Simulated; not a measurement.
# The 1T-MgF2 bilayer (AA) between two gates

How do the bands of the 1T-MgF2 bilayer (AA) follow a displacement field between two gates?

Program: an electronic-structure code. Level of theory: plane-wave DFT, PBE-D3(BJ), built-in PAW. Results are calculated unless marked as measured.

## 1. Starting point

The cell holds 6 atoms: 4 F and 2 Mg. Its edges and angles: a = 3.100 Å, b = 3.100 Å, c = 43.578 Å, α = 90.0°, β = 90.0°, γ = 120.0°. Regions: layer 1: 1T-MgF2, 3 atoms (2 F and 1 Mg); layer 2: 1T-MgF2, 3 atoms (2 F and 1 Mg). Vacuum lies along c.

As a file:

```cif
data_structure
_symmetry_space_group_name_H-M 'P 1'
_symmetry_Int_Tables_number 1
_cell_length_a 3.1000
_cell_length_b 3.1000
_cell_length_c 43.5777
_cell_angle_alpha 90.000
_cell_angle_beta 90.000
_cell_angle_gamma 120.000
_cell_volume 362.68
loop_
_atom_site_label
_atom_site_type_symbol
_atom_site_fract_x
_atom_site_fract_y
_atom_site_fract_z
_atom_site_occupancy
F1 F 0.66667 0.33333 0.42797 1
Mg2 Mg 0.00000 0.00000 0.44850 1
F3 F 0.33333 0.66667 0.46902 1
F4 F 0.66667 0.33333 0.53098 1
Mg5 Mg 0.00000 0.00000 0.55150 1
F6 F 0.33333 0.66667 0.57203 1
```

## 2. Relaxing the slab

The starting cell is a guess, so the in-plane lattice and the atoms are relaxed first, with the slab cut off from its images along the normal.

Input file input.yaml:

```yaml
crystal:
  lattice:
    - [3.1, 0.0, 0.0]
    - [-1.55, 2.6846787517, 0.0]
    - [0.0, 0.0, 43.577708762]
  atoms:
    - { symbol: F, position: [0.6666666667, 0.3333333333, 0.427971101] }
    - { symbol: Mg, position: [0.0, 0.0, 0.4484959798] }
    - { symbol: F, position: [0.3333333333, 0.6666666667, 0.4690208586] }
    - { symbol: F, position: [0.6666666667, 0.3333333333, 0.5309791414] }
    - { symbol: Mg, position: [0.0, 0.0, 0.5515040202] }
    - { symbol: F, position: [0.3333333333, 0.6666666667, 0.572028899] }
  periodic: [true, true, false]
kpoints:
  mp_grid: { grid: [12, 12, 1] }
hamiltonian:
  xc: pbe
  dispersion: d3bj
scf:
  occupations: { method: fermi_dirac, width: 0.05 }
  convergence: { dr2_threshold: 1.0e-09 }
relax:
  f_tol: 0.004
  max_steps: 90
  cell: {}
output:
  write_potential: true
  write_density: true
  volumetric_format: npy
```

The run is started by

```
> dft run input.yaml --threads 4 --pin off --max-ram 6144MiB --backend cpu --events-out ev --progress --plain --runs-dir out
```

Numbers of over 12 decimals in the logs are rounded to 6 here.

The log of the run:

```text
Warning: relax.cell: scf.convergence.dr2_threshold = 1e-9 eV is looser than the 2.26446025436e-10 eV advised for a relaxation that steers and ends on the stress (1e-10 eV for each atom of the cell: 6, times the square of relax.cell.stress_2d_tol = 0.05 N/m over 16.3 Å (the atoms' height at the walk's start and 5 Å past either face), 3.072e-2 GPa, over a crystal's default 0.05). What an SCF threshold leaves in a stress goes as its square root, and in the free energy as the threshold itself, and one threshold admits the most on a small cell: [figures from the program's tests cut] Set scf.convergence.dr2_threshold to 2.26446025436e-10 eV or tighter. [rest of the remark cut]
Engine: dft, x86_64-unknown-linux-gnu
Pseudopotentials: kind: paw
Pseudopotential: F, paw, valence charge 7, recommended cutoff 420 eV (normal), F.paw
Pseudopotential: Mg, paw, valence charge 10, recommended cutoff 420 eV (normal), Mg.paw
Functional definition: PBE
  parameter kappa = 0.804
  parameter beta = 0.066725
  exchange = pbe_x(kappa = kappa, mu = beta*pi^2/3)
  correlation = pbe_c(beta = beta)
Crystal: 6 atoms, lattice volume = 362.676 Å³
Basis set: ecut = 420 eV, 7057 PW (Γ), exchange–correlation on 48×48×600 points (8 copies of the dense FFT grid, shifted against one another)
Bands: 30, of which v1, the nominal top of the filled ones, is band 24 counted from 1 (23 counted from 0)
Symmetry: 12 space group operations
Space group: P-3m1 (ITA 164), of the structure as read, at distance tolerance 7.1e-5 Å
k-points: 19 of 144
Non-local potential: F, projectors of the file, l = 0: 2, l = 1: 2, l = 2: 1
Non-local potential: Mg, projectors of the file, l = 0: 3, l = 1: 2, l = 2: 1
PAW form: soft (Blöchl's): semilocal exchange-correlation on the pseudo side does not see the compensation charge
PAW one-centre angular grid: F, 110 points (default); XC on 64 Gauss nodes
PAW one-centre angular grid: Mg, 110 points (default); XC on 64 Gauss nodes
Initial density: superposition of atomic densities (neutral atoms: chi_scale 0, normalization atom), corrected by the library's trained network
Initial wavefunctions: pseudopotential atomic-orbital guess
Functional: x = pbe(κ = 0.804, μ = 0.219515), c = pbe(β = 0.066725)
SCF iter   1: F=—  HF=-7091.021036 eV  |F-HF|=—  |Δ(HF+E_count)|=         —  Δρ=6.20e-4  dr2=8.65e-4  ethr=1.77e-3  ⟨swp⟩=12.1  Hψ=3558  notcnv=0
preconditioner: auto → Resta (q_TF=auto, 1.948 Å⁻¹)  ε∞=1.4  [insulator: Δε(μ)=7.205 eV  Ē_g=17.500 eV  σ=0.050 eV  W_gap=1.00  n_scr=26 (ndim 8)  ℏωp=11.0 eV  f_vac=0.793  D(μ)=0.00/eV (n_scr^D=0)  ε∞_Penn≈1.4  vacuum switching on, ρ_ref=2.2e-2 e/Å³]
SCF iter   2: F=—  HF=-7091.022416 eV  |F-HF|=—  |Δ(HF+E_count)|=   1.38e-3  Δρ=3.16e-4  dr2=1.77e-4  ethr=1.80e-6  ⟨swp⟩=4.0  Hψ=1758  notcnv=0  defer=22
SCF iter   3: F=—  HF=-7091.022625 eV  |F-HF|=—  |Δ(HF+E_count)|=   2.09e-4  Δρ=1.77e-4  dr2=7.25e-5  ethr=3.69e-7  ⟨swp⟩=2.7  Hψ=1020  notcnv=0  defer=22
SCF iter   4: F=—  HF=-7091.022587 eV  |F-HF|=—  |Δ(HF+E_count)|=   3.84e-5  Δρ=2.20e-5  dr2=1.29e-6  ethr=1.51e-7  ⟨swp⟩=2.7  Hψ=967  notcnv=0  defer=22
SCF iter   5: F=—  HF=-7091.022573 eV  |F-HF|=—  |Δ(HF+E_count)|=   1.38e-5  Δρ=5.87e-6  dr2=7.67e-8  ethr=2.68e-9  ⟨swp⟩=3.0  Hψ=1239  notcnv=0  defer=22
SCF iter   6: F=—  HF=-7091.022573 eV  |F-HF|=—  |Δ(HF+E_count)|=   2.68e-7  Δρ=3.77e-6  dr2=3.17e-8  ethr=1.60e-10  ⟨swp⟩=2.7  Hψ=1051  notcnv=0  defer=22
SCF iter   7: F=—  HF=-7091.022573 eV  |F-HF|=—  |Δ(HF+E_count)|=   6.22e-8  Δρ=7.96e-7  dr2=1.30e-9  ethr=6.61e-11  ⟨swp⟩=3.0  Hψ=983  notcnv=0  defer=22
SCF iter   8: F=-7091.022573 eV  HF=-7091.022573 eV  |F-HF|=6.29e-10  |Δ(HF+E_count)|=   3.11e-8  Δρ=1.72e-7  dr2=5.52e-11  ethr=2.08e-12  ⟨swp⟩=10.6  Hψ=3968  notcnv=0
SCF 1 converged in 8 iterations: F = -7091.022573 eV  dr2 = 5.52e-11
  greatest PAW one-centre occupation: 1.000 electrons in one spin orbital (limit 2), on the Mg atom at site 4 (counted from 0), in its partial waves of l = 0
relax step   1: F+E_penalty+E_count = -7091.02257311 eV  Δ(F+E_penalty+E_count) = +0.000e0 eV  max|allowed force component| = 5.239e-1 eV/Å  Δτ_max = 0.0000 Å  P = +2.020 N/m  Ω = 362.676 Å³  fix = [c, alpha, beta]  reactions: c +0.000 N/m  (8 SCF iters, accepted)
Crystal: 6 atoms, lattice volume = 359.080 Å³
Basis set: ecut = 420 eV, 6961 PW (Γ), exchange–correlation on 48×48×600 points (8 copies of the dense FFT grid, shifted against one another)
Initial density: handed on by an earlier stage of this run
Initial wavefunctions: those handed on with the density
iter 1 solved again at ethr=1.67e-4 eV; its pass at ethr=3.10e-3 eV (dr2=8.01e-2 eV) is discarded
SCF iter   1: F=—  HF=-7091.082806 eV  |F-HF|=—  |Δ(HF+E_count)|=         —  Δρ=5.40e-3  dr2=8.01e-2  ethr=1.67e-4  ⟨swp⟩=2.6  Hψ=3802  notcnv=0  defer=1
preconditioner: auto → Resta (q_TF=auto, 1.951 Å⁻¹)  ε∞=1.4  [insulator: Δε(μ)=7.206 eV  Ē_g=17.637 eV  σ=0.050 eV  W_gap=1.00  n_scr=26 (ndim 8)  ℏωp=11.1 eV  f_vac=0.799  D(μ)=0.00/eV (n_scr^D=0)  ε∞_Penn≈1.4  vacuum switching on, ρ_ref=2.3e-2 e/Å³]
SCF iter   2: F=—  HF=-7091.065484 eV  |F-HF|=—  |Δ(HF+E_count)|=   1.73e-2  Δρ=2.44e-3  dr2=1.19e-2  ethr=1.67e-4  ⟨swp⟩=3.5  Hψ=1061  notcnv=0
SCF iter   3: F=—  HF=-7091.065991 eV  |F-HF|=—  |Δ(HF+E_count)|=   5.07e-4  Δρ=5.87e-4  dr2=5.77e-4  ethr=2.49e-5  ⟨swp⟩=3.0  Hψ=994  notcnv=0
SCF iter   4: F=—  HF=-7091.066240 eV  |F-HF|=—  |Δ(HF+E_count)|=   2.49e-4  Δρ=3.71e-4  dr2=2.60e-4  ethr=1.20e-6  ⟨swp⟩=2.9  Hψ=1143  notcnv=0  defer=1
SCF iter   5: F=—  HF=-7091.066168 eV  |F-HF|=—  |Δ(HF+E_count)|=   7.28e-5  Δρ=3.81e-5  dr2=3.41e-6  ethr=5.43e-7  ⟨swp⟩=2.4  Hψ=907  notcnv=0  defer=1
SCF iter   6: F=—  HF=-7091.066130 eV  |F-HF|=—  |Δ(HF+E_count)|=   3.71e-5  Δρ=2.34e-5  dr2=9.26e-7  ethr=7.11e-9  ⟨swp⟩=3.5  Hψ=1180  notcnv=0  defer=1
SCF iter   7: F=—  HF=-7091.066130 eV  |F-HF|=—  |Δ(HF+E_count)|=   1.43e-7  Δρ=5.53e-6  dr2=4.12e-8  ethr=1.93e-9  ⟨swp⟩=2.5  Hψ=873  notcnv=0  defer=1
SCF iter   8: F=—  HF=-7091.066130 eV  |F-HF|=—  |Δ(HF+E_count)|=   1.54e-8  Δρ=1.28e-6  dr2=3.36e-9  ethr=8.58e-11  ⟨swp⟩=3.1  Hψ=1071  notcnv=0  defer=1
SCF iter   9: F=-7091.066130 eV  HF=-7091.066130 eV  |F-HF|=1.76e-10  |Δ(HF+E_count)|=  9.37e-10  Δρ=1.62e-7  dr2=5.34e-11  ethr=2.08e-12  ⟨swp⟩=10.3  Hψ=3948  notcnv=0
SCF 2 converged in 9 iterations: F = -7091.066130 eV  dr2 = 5.34e-11
[...]
SCF iter   2: F=—  HF=-7091.073626 eV  |F-HF|=—  |Δ(HF+E_count)|=   1.05e-2  Δρ=2.20e-3  dr2=9.30e-3  ethr=1.12e-4  ⟨swp⟩=2.7  Hψ=920  notcnv=0
SCF iter   3: F=—  HF=-7091.074297 eV  |F-HF|=—  |Δ(HF+E_count)|=   6.70e-4  Δρ=4.60e-4  dr2=2.69e-4  ethr=1.94e-5  ⟨swp⟩=2.4  Hψ=988  notcnv=0
SCF iter   4: F=—  HF=-7091.074456 eV  |F-HF|=—  |Δ(HF+E_count)|=   1.60e-4  Δρ=3.13e-4  dr2=2.37e-4  ethr=5.61e-7  ⟨swp⟩=2.9  Hψ=1101  notcnv=0
SCF iter   5: F=—  HF=-7091.074394 eV  |F-HF|=—  |Δ(HF+E_count)|=   6.22e-5  Δρ=3.51e-5  dr2=2.64e-6  ethr=4.93e-7  ⟨swp⟩=2.5  Hψ=866  notcnv=0
SCF iter   6: F=—  HF=-7091.074438 eV  |F-HF|=—  |Δ(HF+E_count)|=   4.41e-5  Δρ=1.49e-5  dr2=5.11e-7  ethr=5.50e-9  ⟨swp⟩=3.4  Hψ=1197  notcnv=0
SCF iter   7: F=—  HF=-7091.074438 eV  |F-HF|=—  |Δ(HF+E_count)|=   7.44e-8  Δρ=4.34e-6  dr2=5.70e-8  ethr=1.06e-9  ⟨swp⟩=2.7  Hψ=965  notcnv=0
SCF iter   8: F=—  HF=-7091.074438 eV  |F-HF|=—  |Δ(HF+E_count)|=   5.06e-9  Δρ=8.62e-7  dr2=1.14e-9  ethr=1.19e-10  ⟨swp⟩=2.9  Hψ=1014  notcnv=0
SCF iter   9: F=-7091.074438 eV  HF=-7091.074438 eV  |F-HF|=4.37e-11  |Δ(HF+E_count)|=   1.40e-9  Δρ=1.50e-7  dr2=3.43e-11  ethr=2.08e-12  ⟨swp⟩=9.8  Hψ=3867  notcnv=0
SCF 3 converged in 9 iterations: F = -7091.074438 eV  dr2 = 3.43e-11
relax step   3: F+E_penalty+E_count = -7091.07443786 eV  Δ(F+E_penalty+E_count) = -8.308e-3 eV  max|allowed force component| = 2.873e-2 eV/Å  Δτ_max = 0.0990 Å  P = +0.572 N/m  Ω = 359.581 Å³  energy of the carried Pulay correction = +2.454e-3 eV  fix = [c, alpha, beta]  reactions: c +0.000 N/m  (9 SCF iters, accepted)
[...]
relax step   4: F+E_penalty+E_count = -7091.07428448 eV  Δ(F+E_penalty+E_count) = +1.534e-4 eV  max|allowed force component| = 3.825e-3 eV/Å  Δτ_max = 0.0085 Å  P = +0.203 N/m  Ω = 360.650 Å³  energy of the carried Pulay correction = +1.604e-3 eV  fix = [c, alpha, beta]  reactions: c +0.000 N/m  (7 SCF iters, accepted)
[...]
relax step   5: F+E_penalty+E_count = -7091.07382941 eV  Δ(F+E_penalty+E_count) = +4.551e-4 eV  max|allowed force component| = 6.894e-4 eV/Å  Δτ_max = 0.0047 Å  P = +0.010 N/m  Ω = 361.374 Å³  energy of the carried Pulay correction = +1.029e-3 eV  fix = [c, alpha, beta]  reactions: c +0.000 N/m  (7 SCF iters, accepted)
Initial wavefunctions: pseudopotential atomic-orbital guess (no wavefunctions were taken with the density)
iter 1 solved again at ethr=1.70e-7 eV; its pass at ethr=3.10e-3 eV (dr2=8.18e-5 eV) is discarded
SCF iter   1: F=—  HF=-7091.072860 eV  |F-HF|=—  |Δ(HF+E_count)|=         —  Δρ=1.76e-5  dr2=1.65e-7  ethr=1.70e-7  ⟨swp⟩=6.5  Hψ=6229  notcnv=0
preconditioner: auto → Resta (q_TF=auto, 1.949 Å⁻¹)  ε∞=1.4  [insulator: Δε(μ)=7.177 eV  Ē_g=17.636 eV  σ=0.050 eV  W_gap=1.00  n_scr=26 (ndim 8)  ℏωp=11.0 eV  f_vac=0.792  D(μ)=0.00/eV (n_scr^D=0)  ε∞_Penn≈1.4  vacuum switching on, ρ_ref=2.3e-2 e/Å³]
SCF iter   2: F=—  HF=-7091.072883 eV  |F-HF|=—  |Δ(HF+E_count)|=   2.35e-5  Δρ=7.52e-6  dr2=5.01e-8  ethr=3.44e-10  ⟨swp⟩=3.5  Hψ=1412  notcnv=0
SCF iter   3: F=—  HF=-7091.072883 eV  |F-HF|=—  |Δ(HF+E_count)|=   2.79e-8  Δρ=3.69e-6  dr2=6.17e-9  ethr=1.04e-10  ⟨swp⟩=2.3  Hψ=867  notcnv=0
SCF iter   4: F=-7091.072883 eV  HF=-7091.072883 eV  |F-HF|=1.02e-10  |Δ(HF+E_count)|=   8.87e-9  Δρ=1.88e-7  dr2=4.00e-11  ethr=2.08e-12  ⟨swp⟩=14.6  Hψ=4825  notcnv=0
SCF 6 converged in 4 iterations: F = -7091.072883 eV  dr2 = 4.00e-11
relax step   6: F+E_penalty+E_count = -7091.07288325 eV  Δ(F+E_penalty+E_count) = +9.462e-4 eV  max|allowed force component| = 7.088e-4 eV/Å  Δτ_max = 0.0000 Å  P = -0.020 N/m  Ω = 361.374 Å³  fix = [c, alpha, beta]  reactions: c -0.000 N/m  stress off target by 2.01e-2 N/m on what of the cell is left free  SCF on the basis re-selected at this cell (its energy is not comparable with the rows above)  (4 SCF iters)
basis re-selected at this cell: Δ(F+E_penalty+E_count) = +9.462e-4 eV, ΔP = -0.031 N/m vs the last step (what re-selecting the basis moved, of the pressure what is left beyond the Pulay correction that the steps carried, after the strain that the cell walked since its last selection, with what the two solves' SCF thresholds leave and, on support functions, any second-order correction that the steps lacked; it is no m [...]
WARN: The output density's exchange-correlation potential varies sharply where the density is thin. Do not read a vacuum level from v_tot or v_xc, or from such a field of the output density. On a cell that repeats whose density bears no net charge and no dipole along the vacuum's axis use v_es (v_loc + v_h of the components); under efield.dipole_correction with no amplitude use v_es + v_field, which holds any externa [...]
SCF converged after 4 iterations
Free energy (F): -7091.072883 eV
Harris-Foulkes:  -7091.072883 eV  (|F-HF|=1.02e-10)
Internal energy: -7091.072883 eV  (E = F + TS)
E sigma→0 (E₀):  -7091.072883 eV
Fermi energy:    -6.006262 eV
--- Per-component energies (eV) ---
  E_band       = -1389.490451
  E_kinetic    = 985.566992
  E_local      = -211156.773412  (includes V_loc(G=0)·N_el)
  E_nonlocal   = 483.334413
  E_hartree    = 104553.496224
  E_xc         = -380.448776
  E_vxc        = -488.122896  (∫ρ·V_xc dr)
  E_paw        = -1387.442976  (= ΣΔE_a)
  E_vpaw       = -320.496432  (= ΣTr[D̂ρ^β])
  E_aug_tail   = 0.008367  (compensation charges beyond the density's cutoff)
  E_ewald      = 99811.794257
  E_disp       = -0.607972  (pairwise vdW)
  E_smearing   = -0.000000  (= −TS)
  E_closure    = 0.000000  (closes the sum)
  Σ components = -7091.072883   (vs F -7091.072883, Δ=0.00e0)
--- Forces (eV/Å), atoms counted from 1 ---
  atom   1  F     -0.00000000    -0.00000000     0.00037532
  atom   2  Mg     0.00000000    -0.00000000     0.00070885
  atom   3  F      0.00000000     0.00000000     0.00004428
  atom   4  F     -0.00000000    -0.00000000    -0.00004428
  atom   5  Mg     0.00000000     0.00000000    -0.00070885
  atom   6  F      0.00000000     0.00000000    -0.00037532
  max |Σ_I F_I| component: 4.52e-18 eV/Å
--- 2D stress c σ (N/m, compression-positive) ---
       -0.020138      -0.000000       0.000000
        0.000000      -0.020138      -0.000000
        0.000000      -0.000000      -0.000000
  P = ½ c Tr σ = -0.0201 N/m
--- Band table (eV; the first three rows and the last of 19) ---
  k-point 0: bands = [... 20 lower, -10.1943, -10.1684, -10.1684, -9.7880, -2.5090, -1.7775 (-1.7775°), -0.5932 (-0.5932°), 0.0095 (-0.0243°?), ... 2 higher]
  k-point 1: bands = [... 20 lower, -10.2092, -10.1792, -10.1014, -9.7401, -2.2603, -1.5672 (-1.5672°), -0.4516 (-0.4516°), 0.1609 (0.1243°?), ... 2 higher]
  k-point 2: bands = [... 20 lower, -10.2499, -10.2106, -9.9404, -9.6874, -1.5871, -0.9876 (-0.9876°), -0.0352 (-0.0352°), 0.6109 (0.5671°?), ... 2 higher]
  k-point 18: bands = [... 20 lower, -10.1511, -10.1511, -9.9720, -9.9720, 3.3569, 4.0799, 4.2654, 4.2654, ... 2 higher]
  ° read free of the cell's end (the report's vacuum.weakly_bound_levels)
  °? not known for the slab's own: over its row's bound_up_to_ev there, or no deeper under its free states than its continued_xc_part_ev in size
--- Relaxed structure (5 steps of the walk, 5 accepted, 1 SCFs on fresh bases) ---
  F+E_penalty+E_count = -7091.07288325 eV   max|allowed force component| = 7.088e-4 eV/Å   (the final SCF, on the basis selected at the relaxed cell)
  cell:  # Å, volume = 361.3744 Å³
    - [3.094434, 0.0, 0]
    - [-1.547217, 2.679858, 0]
    - [0, 0, 43.577708762]
  atoms:
    - { symbol: F, position: [0.666667, 0.333333, 0.427268] }
    - { symbol: Mg, position: [1.4878462312156212e-19, 2.9756924624312163e-19, 0.448991] }
    - { symbol: F, position: [0.333333, 0.666667, 0.470606] }
    - { symbol: F, position: [0.666667, 0.333333, 0.529394] }
    - { symbol: Mg, position: [-1.4878462312156065e-19, -2.975692462431226e-19, 0.551009] }
    - { symbol: F, position: [0.333333, 0.666667, 0.572732] }
```

It took 14 s on 4 threads of Intel Xeon Platinum 8375C at 2.90GHz (Ice Lake), shared host; peak memory 0.79 GiB.

Step by step:

```csv
step,energy less that of the first step (eV),largest force component (eV/Å),volume (Å³)
1,0.0000,0.5239,362.68
2,-0.0436,0.1918,359.08
3,-0.0519,0.0287,359.58
4,-0.0517,0.0038,360.65
5,-0.0513,0.0007,361.37
6*,-0.0503,0.0007,361.37
```

Relaxation steps marked * repeat the geometry before them on a plane-wave basis chosen anew for their cell, so energy and pressure can jump there.

Forces are held to the 12 operations that the run works with; a distortion that breaks them can't arise in this run.

```csv
cell as run,before,after,change
a (Å),3.100,3.094,-0.2 %
b (Å),3.100,3.094,-0.2 %
```

The atoms that moved most (Å, along periodic axes as changes of fractional coordinates times the final cell, across vacuum about the mean position):

```csv
atom,dx,dy,dz,length
F3,0.000,0.000,0.069,0.069
F4,0.000,0.000,-0.069,0.069
F1,0.000,0.000,-0.031,0.031
F6,0.000,0.000,0.031,0.031
Mg2,0.000,0.000,0.022,0.022
Mg5,0.000,0.000,-0.022,0.022
```

The relaxed structure:

```cif
data_structure
_symmetry_space_group_name_H-M 'P 1'
_symmetry_Int_Tables_number 1
_cell_length_a 3.0944
_cell_length_b 3.0944
_cell_length_c 43.5777
_cell_angle_alpha 90.000
_cell_angle_beta 90.000
_cell_angle_gamma 120.000
_cell_volume 361.37
loop_
_atom_site_label
_atom_site_type_symbol
_atom_site_fract_x
_atom_site_fract_y
_atom_site_fract_z
_atom_site_occupancy
F1 F 0.66667 0.33333 0.42727 1
Mg2 Mg 0.00000 0.00000 0.44899 1
F3 F 0.33333 0.66667 0.47061 1
F4 F 0.66667 0.33333 0.52939 1
Mg5 Mg 0.00000 0.00000 0.55101 1
F6 F 0.33333 0.66667 0.57273 1
```

This step gave:

```yaml
gap_on_the_k_mesh: 7.177 eV
```

The lattice constant a goes from 3.100 to 3.094 Å.

(Part 1 of 3 ends here.)

[Logs are printed without paths, hosts, clocks, repeated set-up lines and the standing remarks that a program may print on its own settings, such as how far it seeks lower states.]

[Hosts, paths, dates, database ids (printed as entryN), source tags and the programs' standing remarks are cut or masked in the printed files.]

[Maps of the electrostatic potential energy from the program leave out the sawtooth potential of an applied field or a dipole correction, so their vacuum need not be flat; planar profiles and work functions include it.]
